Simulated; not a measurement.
## KCaF3 (model cell, started as cubic perovskite with Ca in the octahedra): from the cell to its phonons

Wanted: vibrations and spectra of KCaF3 (model cell, started as cubic perovskite with Ca in the octahedra); the cell is already relaxed. After the zone centre comes a 4×4×4 q mesh on a 8×8×8 k mesh.

Calculated with an electronic-structure code; DFT LDA, scalar-relativistic, plane waves, PAW.

The structure was built from a prototype and need not be the compound's stable phase.

## 1. Starting point

It takes space group Pm-3m (No. 221, cubic). The conventional cell has a = 4.321 Å, b = 4.321 Å, c = 4.321 Å, α = 90.00°, β = 90.00°, γ = 90.00°. K has 12 F at 3.06 Å nearest. Ca has 6 F at 2.16 Å nearest. F has 2 Ca at 2.16 Å and 4 K at 3.06 Å nearest. Farther neighbours and most contacts between anions are not listed.

## 2. Zone-centre response

The cell comes from relaxations at this level that are not shown. The zone centre comes first: it holds the modes that light can see, as far as symmetry allows. The response to a homogeneous field gives the Born charges and the dielectric tensor.

File input.yaml:

```yaml
crystal:
  lattice:
    - [4.3207109843, 0.0, 0.0]
    - [0.0, 4.3207109843, 0.0]
    - [0.0, 0.0, 4.3207109843]
  atoms:
    - { symbol: K, position: [0.0, 0.0, 0.0] }
    - { symbol: Ca, position: [0.5, 0.5, 0.5] }
    - { symbol: F, position: [0.5, 0.5, 0.0] }
    - { symbol: F, position: [0.5, 0.0, 0.5] }
    - { symbol: F, position: [0.0, 0.5, 0.5] }
kpoints:
  mp_grid: { grid: [8, 8, 8] }
hamiltonian:
  xc: lda
scf:
  occupations: { method: fixed }
output:
  eigenvalues: true
phonons:
  method: dfpt
  dielectric: true
  rigid_motions: translations
```

Launch:

```console
> dft run input.yaml --threads 4 --pin off --max-ram 14336MiB --backend cpu --events-out ev --progress --plain --runs-dir out
```

Numbers of over 12 decimals in the logs are rounded to 6 here.

Output:

```text
Engine: dft, aarch64-unknown-linux-gnu
Pseudopotentials: kind: paw
Pseudopotential: K, paw, valence charge 9, recommended cutoff 420 eV (normal), K.paw
Pseudopotential: Ca, paw, valence charge 10, recommended cutoff 420 eV (normal), Ca.paw
Pseudopotential: F, paw, valence charge 7, recommended cutoff 420 eV (normal), F.paw
Functional definition: SPW92
  exchange = slater_x
  correlation = pw_c
Crystal: 5 atoms, lattice volume = 80.661 Å³
Basis set: ecut = 420 eV, 1575 PW (Γ), exchange–correlation on 60×60×60 points (8 copies of the dense FFT grid, shifted against one another)
Bands: 25, of which v1, the nominal top of the filled ones, is band 20 counted from 1 (19 counted from 0)
Symmetry: 48 space group operations
k-points: 170 of 512 (irreducible under 2 space group operations, time reversal used)
Non-local potential: K, projectors of the file, l = 0: 3, l = 1: 2, l = 2: 2
Non-local potential: Ca, projectors of the file, l = 0: 3, l = 1: 2, l = 2: 2
Non-local potential: F, projectors of the file, l = 0: 2, l = 1: 2, l = 2: 1
PAW form: soft (Blöchl's): semilocal exchange-correlation on the pseudo side does not see the compensation charge
PAW frozen core: K, regenerated for the run's functional, and the local potential with it (the file was generated under x = pbe(κ = 0.804, μ = 0.219515), c = pbe(β = 0.066725))
PAW frozen core: Ca, regenerated for the run's functional, and the local potential with it (the file was generated under x = pbe(κ = 0.804, μ = 0.219515), c = pbe(β = 0.066725))
PAW frozen core: F, regenerated for the run's functional, and the local potential with it (the file was generated under x = pbe(κ = 0.804, μ = 0.219515), c = pbe(β = 0.066725))
PAW one-centre angular grid: K, 110 points (default); XC on 64 Gauss nodes
PAW one-centre angular grid: Ca, 110 points (default); XC on 64 Gauss nodes
PAW one-centre angular grid: F, 110 points (default); XC on 64 Gauss nodes
Initial density: superposition of atomic densities (neutral atoms: chi_scale 0, normalization atom), corrected by the library's trained network
Initial wavefunctions: pseudopotential atomic-orbital guess
Functional: x = slater, c = lda
SCF iter   1: F=—  HF=-5659.179353 eV  |F-HF|=—  |Δ(HF+E_count)|=         —  Δρ=1.76e-2  dr2=1.82e-1  ethr=1.77e-3  ⟨swp⟩=4.9  Hψ=17131  notcnv=0  defer=366
preconditioner: auto → Resta (q_TF=auto, 2.427 Å⁻¹)  ε∞=3.0  [insulator: Δε(μ)=6.017 eV  Ē_g=18.187 eV  n_scr=18 (ndim 8)  ℏωp=25.5 eV  f_vac=0.081  ε∞_Penn≈3.0]
SCF iter   2: F=—  HF=-5659.130663 eV  |F-HF|=—  |Δ(HF+E_count)|=   4.87e-2  Δρ=5.79e-3  dr2=9.40e-3  ethr=4.55e-4  ⟨swp⟩=2.0  Hψ=8065  notcnv=0  defer=425
SCF iter   3: F=—  HF=-5659.127929 eV  |F-HF|=—  |Δ(HF+E_count)|=   2.73e-3  Δρ=2.15e-3  dr2=2.10e-3  ethr=2.35e-5  ⟨swp⟩=2.1  Hψ=6394  notcnv=0  defer=493
SCF iter   4: F=—  HF=-5659.127329 eV  |F-HF|=—  |Δ(HF+E_count)|=   6.00e-4  Δρ=3.80e-4  dr2=8.16e-5  ethr=5.26e-6  ⟨swp⟩=3.1  Hψ=7419  notcnv=0  defer=501
SCF iter   5: F=—  HF=-5659.127318 eV  |F-HF|=—  |Δ(HF+E_count)|=   1.05e-5  Δρ=4.12e-5  dr2=1.33e-6  ethr=2.04e-7  ⟨swp⟩=2.0  Hψ=7400  notcnv=0  defer=420
SCF iter   6: F=—  HF=-5659.127319 eV  |F-HF|=—  |Δ(HF+E_count)|=   6.01e-7  Δρ=4.62e-6  dr2=2.55e-8  ethr=3.33e-9  ⟨swp⟩=2.3  Hψ=6784  notcnv=0  defer=246
SCF iter   7: F=—  HF=-5659.127319 eV  |F-HF|=—  |Δ(HF+E_count)|=   2.11e-9  Δρ=1.02e-6  dr2=1.53e-9  ethr=6.39e-11  ⟨swp⟩=2.8  Hψ=7615  notcnv=0  defer=246
SCF iter   8: F=-5659.127319 eV  HF=-5659.127319 eV  |F-HF|=1.46e-11  |Δ(HF+E_count)|=  1.85e-10  Δρ=3.27e-7  dr2=5.61e-11  ethr=1.00e-12  ⟨swp⟩=12.6  Hψ=30767  notcnv=0
SCF 1 converged in 8 iterations: F = -5659.127319 eV  dr2 = 5.61e-11
  greatest PAW one-centre occupation: 0.996 electrons in one spin orbital (limit 2), on the Ca atom at site 1 (counted from 0), in its partial waves of l = 0
DFPT response loops at Γ: preconditioner auto → none (the input reference at scf.mixing.eps_inf says where Resta's filter doesn't serve); β = 0.50; Broyden in place of MSR1
SCF converged after 8 iterations
Free energy (F): -5659.127319 eV
Harris-Foulkes:  -5659.127319 eV  (|F-HF|=1.46e-11)
Internal energy: -5659.127319 eV  (E = F + TS)
E sigma→0 (E₀):  -5659.127319 eV
Fermi energy:    1.544477 eV
--- Per-component energies (eV) ---
  E_band       = -338.338130
  E_kinetic    = 1151.599583
  E_local      = -3106.111665  (includes V_loc(G=0)·N_el)
  E_nonlocal   = 309.725915
  E_hartree    = 1122.011225
  E_xc         = -504.815393
  E_vxc        = -639.907539  (∫ρ·V_xc dr)
  E_paw        = -2121.685013  (= ΣΔE_a)
  E_vpaw       = -297.672785  (= ΣTr[D̂ρ^β])
  E_aug_tail   = 0.006043  (compensation charges beyond the density's cutoff)
  E_ewald      = -2510.738434
  E_core_change = 0.880421  (= ΣΔE_core)
  E_smearing   = -0.000000  (= −TS)
  E_closure    = 0.000000  (closes the sum)
  Σ components = -5659.127319   (vs F -5659.127319, Δ=0.00e0)
--- Band table (eV; the first three rows and the last of 170) ---
  k-point 0: bands = [... 16 lower, 1.0821, 1.4414, 1.4414, 1.4414, 7.8552, 10.5978, 10.5978, 10.5978, ... 1 higher]
  k-point 1: bands = [... 16 lower, 1.0569, 1.2526, 1.4280, 1.4280, 8.0789, 10.6541, 10.7237, 10.7237, ... 1 higher]
  k-point 2: bands = [... 16 lower, 0.9689, 0.9977, 1.4003, 1.4003, 8.6751, 10.8053, 11.0047, 11.0535, ... 1 higher]
  k-point 169: bands = [... 16 lower, 0.0520, 1.5445, 1.5445, 1.5445, 11.4399, 11.4399, 11.4399, 12.1453, ... 1 higher]
--- Phonons (Γ-DFPT): 4 representative perturbations + reference, on 170 of 512 k-points (Σ response iterations 12) ---
  k mesh reduced under 2 symmetry operations, with k and −k counted as one. Each operation leaves every solved perturbation unchanged. A smaller set is not considered because the run solves the response to a homogeneous field
  ASR residual: 2.390e-4 → 0.000e0 eV/Å²; symmetrization residual: 8.269e-6 eV/Å²
  ASR residual per site (eV/Å²): 2.39e-4 2.51e-5 1.98e-4 1.98e-4 1.98e-4
  Γ frequencies (cm⁻¹): -65.61 -65.61 -65.61 -14.95 -14.95 -14.95 0.00 0.00 0.00 173.75 173.75 173.75 471.51 471.51 471.51
  ε∞ (high-frequency dielectric tensor):
        2.138433     0.000000     0.000000
        0.000000     2.138433     0.000000
        0.000000     0.000000     2.138433
  softest optical mode at Γ: -65.61 cm⁻¹; the repairs (sum rule, projections) moved no ω² at Γ by more than (2.15 cm⁻¹)²
  Born effective charges Z* (e; rows j = field, columns β = displacement):
    site 0:
         1.18669    0.00000    0.00000
        -0.00000    1.18669    0.00000
         0.00000    0.00000    1.18669
    site 1:
         2.34305    0.00000    0.00000
         0.00000    2.34305    0.00000
         0.00000    0.00000    2.34305
    site 2:
        -0.91124    0.00000    0.00000
        -0.00000   -0.91124    0.00000
         0.00000    0.00000   -1.70726
    site 3:
        -0.91124    0.00000    0.00000
         0.00000   -1.70726    0.00000
         0.00000    0.00000   -0.91124
    site 4:
        -1.70726    0.00000    0.00000
         0.00000   -0.91124    0.00000
         0.00000    0.00000   -0.91124
  Z* charge neutrality: 2.190e-6 e pre-enforcement
  k-mesh period / interband length: 34.6 Å / 0.99 Å = 34.89 at k = (0.0000, 0.0000, 0.0000), direct gap 6.414 eV — 14 or more, which is no proof of convergence
  optical modes at Γ without the LO–TO term, one row a degenerate level:
      ω (cm⁻¹)  modes    IR ((D/Å)²/amu)
        -65.61      3             8.0548
        -14.95      3             0.0000
        173.75      3             2.6762
        471.51      3            17.9111
  optical modes at Γ + LO–TO along q̂ = [1.0000, 0.0000, 0.0000]:
      ω (cm⁻¹)  modes    IR ((D/Å)²/amu)
        -65.61      2             5.3699
        -14.95      3             0.0000
        111.81      1             0.5235
        173.75      2             1.7842
        212.19      1             1.2236
        471.51      2            11.9408
        555.64      1             7.8003
  optical modes at Γ + LO–TO along q̂ = [0.0000, 1.0000, 0.0000]:
      ω (cm⁻¹)  modes    IR ((D/Å)²/amu)
        -65.61      2             5.3699
        -14.95      3             0.0000
        111.81      1             0.5235
        173.75      2             1.7842
        212.19      1             1.2236
        471.51      2            11.9408
        555.64      1             7.8003
  optical modes at Γ + LO–TO along q̂ = [0.0000, 0.0000, 1.0000]:
      ω (cm⁻¹)  modes    IR ((D/Å)²/amu)
        -65.61      2             5.3699
        -14.95      3             0.0000
        111.81      1             0.5235
        173.75      2             1.7842
        212.19      1             1.2236
        471.51      2            11.9408
        555.64      1             7.8003
```

Run time: 54 s. Hardware: 4 threads of Arm Neoverse V1, shared host; peak memory 1.4 GiB.

This step gave:

```yaml
gap_on_the_k_mesh: 6.311 eV
volume_per_atom: 16.13 Å³
sum_rule_residual_before_enforcement: 2.39e-4 eV/Å²
miss_of_the_charge_sum_rule: 2.19e-6 e
point_group: m-3m
highest_optical_mode_at_the_zone_centre_no_lo_to_term: 471.5 cm⁻¹
lowest_optical_zone_centre_mode: -65.61 cm⁻¹
mean_high_frequency_dielectric_constant: 2.138
largest_born_charge_third_of_the_trace: 2.343 e
top_of_the_zone_centre_spectrum_with_the_field: 555.6 cm⁻¹
```

Without the LO-TO term. Patterns of degenerate modes are one choice out of their space. The modes at Γ (shares of kinetic energy by element, %) (negative means imaginary):

```
mode  frequency (cm⁻¹)  symmetry  K %  Ca %  F %
   1             -65.6       T1u   58     1   41
   2             -65.6       T1u   58     1   41
   3             -65.6       T1u   58     1   41
   4             -14.9       T2u    0     0  100
   5             -14.9       T2u    0     0  100
   6             -14.9       T2u    0     0  100
   7               0.0  acoustic   29    29   42
   8               0.0  acoustic   29    29   42
   9               0.0  acoustic   29    29   42
  10             173.8       T1u   13    42   45
  11             173.8       T1u   13    42   45
  12             173.8       T1u   13    43   45
  13             471.5       T1u    0    28   72
  14             471.5       T1u    0    28   72
  15             471.5       T1u    0    28   72
```

Displacements in mode 2 (-65.6 cm⁻¹), the largest set to 1:
```
K1   1.00  0.12 -0.43
Ca2 -0.09 -0.01  0.04
F3  -0.84 -0.11  0.07
F4  -0.84 -0.02  0.36
F5  -0.17 -0.11  0.36
```

Displacements in mode 12 (173.8 cm⁻¹), the largest set to 1:
```
K1   0.00  0.00 -0.56
Ca2  0.00 -0.01  1.00
F3   0.00  0.01  0.81
F4   0.00 -0.01 -0.88
F5   0.00  0.01 -0.88
```

Optical modes at the zone centre, without and with the macroscopic field of the longitudinal modes; each column is sorted by frequency, so a row need not hold one and the same mode. Modes with and without the field, by row:

```csv
rank among optical modes,no field (cm⁻¹),"q along (1, 0, 0) (cm⁻¹)"
1,-65.6,-65.6
2,-65.6,-65.6
3,-65.6,-14.9
4,-14.9,-14.9
5,-14.9,-14.9
6,-14.9,111.8
7,173.8,173.8
8,173.8,173.8
9,173.8,212.2
10,471.5,471.5
11,471.5,471.5
12,471.5,555.6
```

Born charge (rows field, columns displacement) (e), principal values of the symmetric part by kind of site:

| atom | atoms with these values | low | middle | high | mean |
| --- | --- | --- | --- | --- | --- |
| K1 | 1 | 1.19 | 1.19 | 1.19 | 1.19 |
| Ca2 | 1 | 2.34 | 2.34 | 2.34 | 2.34 |
| F3 | 3 | -1.71 | -0.91 | -0.91 | -1.18 |

In full for Ca2:

```
2.34 0.00 0.00
0.00 2.34 0.00
0.00 0.00 2.34
```

High-frequency dielectric tensor:

```
2.14 0.00 0.00
0.00 2.14 0.00
0.00 0.00 2.14
```

Transverse modes; imaginary modes are left out. Infrared lines, with heights relative to the strongest:

| position (cm⁻¹) | label | relative intensity |
| --- | --- | --- |
| 174 | T1u | 15 |
| 472 | T1u | 100 |

Before it was imposed, the acoustic sum rule was missed by 2.4e-4 eV/Å² and the charge sum rule by 2.2e-6 e. Small misses are needed for a sound result but don't prove that mesh and cutoff are converged. The lowest optical mode is imaginary, 65.6i cm⁻¹, so the energy falls along it.

(Part 1 of 2 ends here.)

[Logs are printed without paths, hosts, clocks, repeated set-up lines and the standing remarks that a program may print on its own settings, such as how far it seeks lower states.]

[Hosts, paths, dates, database ids (printed as entryN), source tags and the programs' standing remarks are cut or masked in the printed files.]
